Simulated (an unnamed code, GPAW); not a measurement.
# Si/V(110): work function by functional and basis, part 2 of 3

Wanted: work functions and dipole of Si/V(110).

GPAW 26.7.0 and the unnamed code; GPAW, PAW setups; slab in vacuum (the session's first sound run).

So far, upper work function (eV): step 2 (relaxing the atoms, PBE, GPAW) 5.10; step 3 (plane waves, PBE) 5.11; step 4 (self-consistent run: xc = "vdW-DF2", GPAW, PAW setups, GPAW) 5.30; step 5 (self-consistent run: xc = "RPBE") 5.03.

## (6) OptPBE vdW: xc = "optPBE-vdW"

The same geometry under optPBE-vdW, to see how far the functional moves the levels against the vacuum (the van der Waals functionals take revPBE setups).

run.py

```python
import json
import numpy as np
from ase import Atoms
from gpaw import GPAW, PW

slab = Atoms(
    ['V', 'V', 'V', 'V', 'Si'],
    positions=[
        [0.00000, 0.00000, 9.00000],
        [2.13546, 0.00000, 11.13546],
        [0.00000, 0.00000, 13.23503],
        [2.13546, -0.00000, 15.33236],
        [-0.00000, 0.00000, 17.41964]],
    cell=[[2.13546, -1.51, 0.0], [2.13546, 1.51, 0.0], [0.0, 0.0, 26.73101]],
    pbc=[True, True, False])

slab.calc = GPAW(mode=PW(400), xc='optPBE-vdW', kpts={'size': (13, 13, 1), 'gamma': True},
                 occupations={'name': 'fermi-dirac', 'width': 0.1}, nbands='200%',
                 convergence={'density': 1e-05}, maxiter=200,
                 poissonsolver={'dipolelayer': 'xy'},
                 symmetry={'tolerance': 1e-3}, txt='slab.txt')
result = {}
energy = slab.get_potential_energy()
fermi = slab.calc.get_fermi_level()
v = slab.calc.get_electrostatic_potential().mean((0, 1)) - fermi
n = slab.calc.get_pseudo_density().mean((0, 1))
L = slab.cell[2, 2]
z = np.arange(len(v)) * L / len(v)
low, high = slab.positions[:, 2].min(), slab.positions[:, 2].max()
below, above = np.interp([low - 6.8, high + 6.8], z, v)
slopes = [np.interp(x, z, np.gradient(v, z)) for x in (low - 6.8, high + 6.8)]
eps = np.array([[slab.calc.get_eigenvalues(k, s) for k in range(len(slab.calc.get_ibz_k_points()))]
                for s in range(slab.calc.get_number_of_spins())]) - fermi
top, bottom = eps[eps < 0].max(), eps[eps > 0].min()
dipole = slab.get_dipole_moment()[2]
print(f'energy {energy:.4f} eV, Fermi level {fermi:.4f} eV, dipole {dipole:.5f} e A')
print(f'potential 6.8 A off the faces, from the Fermi level: lower {below:.4f} eV, upper {above:.4f} eV')
print(f'slope of the potential there: lower {slopes[0]:.5f}, upper {slopes[1]:.5f} eV/A')
print(f'nearest levels on the mesh: {top:.4f} and {bottom:.4f} eV')
print('magnetic moment', round(slab.get_magnetic_moment(), 3))
result.update(energy=energy, fermi=fermi, dipole=dipole, below=below, above=above, slopes=slopes, edges=[top, bottom],
              z=z.tolist(), v=v.tolist(), n=n.tolist(), positions=slab.positions.tolist(),
              forces=slab.get_forces(apply_constraint=False).tolist(), moments=slab.get_magnetic_moments().tolist())
json.dump(result, open('result.json', 'w'))
```

Started as:

```
> OMP_NUM_THREADS=1 OPENBLAS_NUM_THREADS=1 python run.py
```

This step gave:

```
dipole along the normal                    : -0.01205 e·Å
levels nearest the Fermi level on the mesh : -0.01024, 0.003067 eV from the Fermi level
upper work function                        : 5.243 eV
lower work function                        : 4.904 eV
```

Electrostatic potential energy of an electron (without an applied field's), less the Fermi level, planar mean against z:

```
z (Å)  electrostatic potential energy of an electron (without an applied field's), less the Fermi level, planar mean (eV)
  0.0                                                                                                                5.07
  0.5                                                                                                                4.90
  1.0                                                                                                                4.90
  1.5                                                                                                                4.90
  2.0                                                                                                                4.90
  2.5                                                                                                                4.90
  3.0                                                                                                                4.90
  3.5                                                                                                                4.90
  4.0                                                                                                                4.90
  4.5                                                                                                                4.90
  5.0                                                                                                                4.90
  5.5                                                                                                                4.88
  6.0                                                                                                                4.83
  6.5                                                                                                                4.69
  7.0                                                                                                                4.26
  7.5                                                                                                                3.05
  8.0                                                                                                              -0.332
  8.5                                                                                                               -9.52
  9.0                                                                                                               -19.7
  9.5                                                                                                               -9.08
 10.0                                                                                                               -1.28
 10.5                                                                                                               -5.70
 11.0                                                                                                               -18.5
 11.5                                                                                                               -12.9
 12.0                                                                                                               -2.27
 12.5                                                                                                               -3.87
 13.0                                                                                                               -16.3
 13.5                                                                                                               -15.6
 14.0                                                                                                               -3.38
 14.5                                                                                                               -2.57
 15.0                                                                                                               -13.7
 15.5                                                                                                               -18.1
 16.0                                                                                                               -5.59
 16.5                                                                                                               -2.29
 17.0                                                                                                               -11.6
 17.5                                                                                                               -19.7
 18.0                                                                                                               -6.64
 18.5                                                                                                                1.75
 19.0                                                                                                                4.30
 19.5                                                                                                                5.00
 20.0                                                                                                                5.18
 20.5                                                                                                                5.23
 21.0                                                                                                                5.24
 21.5                                                                                                                5.24
 22.0                                                                                                                5.24
 22.5                                                                                                                5.24
 23.0                                                                                                                5.24
 23.5                                                                                                                5.24
 24.0                                                                                                                5.24
 24.5                                                                                                                5.24
 25.0                                                                                                                5.24
 25.5                                                                                                                5.24
 26.0                                                                                                                5.24
 26.5                                                                                                                5.18
```

The upper face's work function is 5.243 eV, against 5.106 eV in the first plane-wave PBE run at this geometry.

## (7) Real-space grid: mode = "fd"

A real-space grid is a second complete basis, so it checks the plane-wave result.

run.py: that of step 6 with these lines changed.

```diff
@@ -3,3 +3,3 @@
 from ase import Atoms
-from gpaw import GPAW, PW
+from gpaw import GPAW
 
@@ -16,3 +16,3 @@
 
-slab.calc = GPAW(mode=PW(400), xc='optPBE-vdW', kpts={'size': (13, 13, 1), 'gamma': True},
+slab.calc = GPAW(mode='fd', h=0.18, xc='PBE', kpts={'size': (13, 13, 1), 'gamma': True},
                  occupations={'name': 'fermi-dirac', 'width': 0.1}, nbands='200%',
```

Numbers from this step:

| Item | Value |
| --- | --- |
| dipole along the normal | -0.01182 e·Å |
| levels nearest the Fermi level on the mesh | -9.43e-4, 0.003295 eV from the Fermi level |
| upper work function | 5.107 eV |
| lower work function | 4.775 eV |

The electrostatic potential energy of an electron (without an applied field's), less the Fermi level, planar mean oscillates, so the rows of the table below give means over windows of 2.08 Å about each position, cut where the curve ends. Its maxima inside the range that stand out by 2 % of the span (Å: eV): 10.0: -1.06, 12.2: -1.29, 14.3: -1.27, 16.3: -1.85. Its minima: 9.0: -19.8, 11.1: -19.7, 13.3: -19.6, 15.4: -19.8, 17.4: -20.3.

The electrostatic potential energy of an electron (without an applied field's), less the Fermi level, planar mean by z; means over each step:

```
z (Å)  electrostatic potential energy of an electron (without an applied field's), less the Fermi level, planar mean (eV)
 1.04                                                                                                                4.78
 3.12                                                                                                                4.77
 5.20                                                                                                                4.76
 7.28                                                                                                                2.54
 9.36                                                                                                               -9.53
11.44                                                                                                               -9.48
13.52                                                                                                               -9.46
15.60                                                                                                               -9.73
17.68                                                                                                               -8.86
19.76                                                                                                                4.79
21.84                                                                                                                5.11
23.92                                                                                                                5.11
26.00                                                                                                                5.11
```

The upper face's work function is 5.107 eV, against 5.106 eV in the first plane-wave PBE run at this geometry.

## (8) Atomic orbitals: mode = "lcao"

Atom-centred orbitals end a few angstrom from the surface, which tests how much the density's tail matters.

run.py: that of step 7 with these lines changed.

```diff
@@ -16,4 +16,4 @@
 
-slab.calc = GPAW(mode='fd', h=0.18, xc='PBE', kpts={'size': (13, 13, 1), 'gamma': True},
-                 occupations={'name': 'fermi-dirac', 'width': 0.1}, nbands='200%',
+slab.calc = GPAW(mode='lcao', basis='dzp', h=0.18, xc='PBE', kpts={'size': (13, 13, 1), 'gamma': True},
+                 occupations={'name': 'fermi-dirac', 'width': 0.1}, nbands='120%',
                  convergence={'density': 1e-05}, maxiter=200,
```

This step gave:

```
dipole along the normal                    : -0.01031 e·Å
levels nearest the Fermi level on the mesh : -0.001924, 0.001248 eV from the Fermi level
upper work function                        : 5.045 eV
lower work function                        : 4.756 eV
```

Table of electrostatic potential energy of an electron (without an applied field's), less the Fermi level, planar mean by z:

z (Å), electrostatic potential energy of an electron (without an applied field's), less the Fermi level, planar mean (eV) and a bar from the least value:
```
      0.0        4.9 ##############################
      0.5        4.8 ##############################
      1.0        4.8 ##############################
      1.5        4.8 ##############################
      2.0        4.8 ##############################
      2.5        4.8 ##############################
      3.0        4.8 ##############################
      3.5        4.8 ##############################
      4.0        4.8 ##############################
      4.5        4.8 ##############################
      5.0        4.8 ##############################
      5.5        4.7 ##############################
      6.0        4.7 ##############################
      6.5        4.6 #############################
      7.0        4.2 #############################
      7.5        3.0 ############################
      8.0       -0.3 ########################
      8.5       -9.6 ############
      9.0      -19.9 
      9.5       -9.2 #############
     10.0       -1.2 ######################
     10.5       -5.7 #################
     11.0      -18.6 ##
     11.5      -13.0 ########
     12.0       -2.2 #####################
     12.5       -3.9 ###################
     13.0      -16.5 ####
     13.5      -15.7 #####
     14.0       -3.4 ####################
     14.5       -2.5 #####################
     15.0      -13.9 #######
     15.5      -18.1 ##
     16.0       -5.6 #################
     16.5       -2.3 #####################
     17.0      -11.7 ##########
     17.5      -19.9 
     18.0       -6.7 ################
     18.5        1.7 ##########################
     19.0        4.3 #############################
     19.5        4.9 ##############################
     20.0        5.0 ##############################
     20.5        5.0 ##############################
     21.0        5.0 ##############################
     21.5        5.0 ##############################
     22.0        5.0 ##############################
     22.5        5.0 ##############################
     23.0        5.0 ##############################
     23.5        5.0 ##############################
     24.0        5.0 ##############################
     24.5        5.0 ##############################
     25.0        5.0 ##############################
     25.5        5.0 ##############################
     26.0        5.0 ##############################
     26.5        5.0 ##############################
```

The upper face's work function is 5.045 eV, against 5.106 eV in the first plane-wave PBE run at this geometry.

## (9) Result by level

The series side by side:

```
no.         run  upper work function (eV)  lower work function (eV)
  1          pw                     5.106                     4.776
  2     vdW DF2                     5.300                     4.973
  3        RPBE                     5.033                     4.655
  4  optPBE vdW                     5.243                     4.904
  5          fd                     5.107                     4.775
  6        lcao                     5.045                     4.756
```

(Continued in part 3 of 3.)

[Logs are printed without paths, hosts, clocks, repeated set-up lines and the standing remarks that a program may print on its own settings, such as how far it seeks lower states.]

[Hosts, paths, dates, database ids (printed as entryN), source tags and the programs' standing remarks are cut or masked in the printed files.]
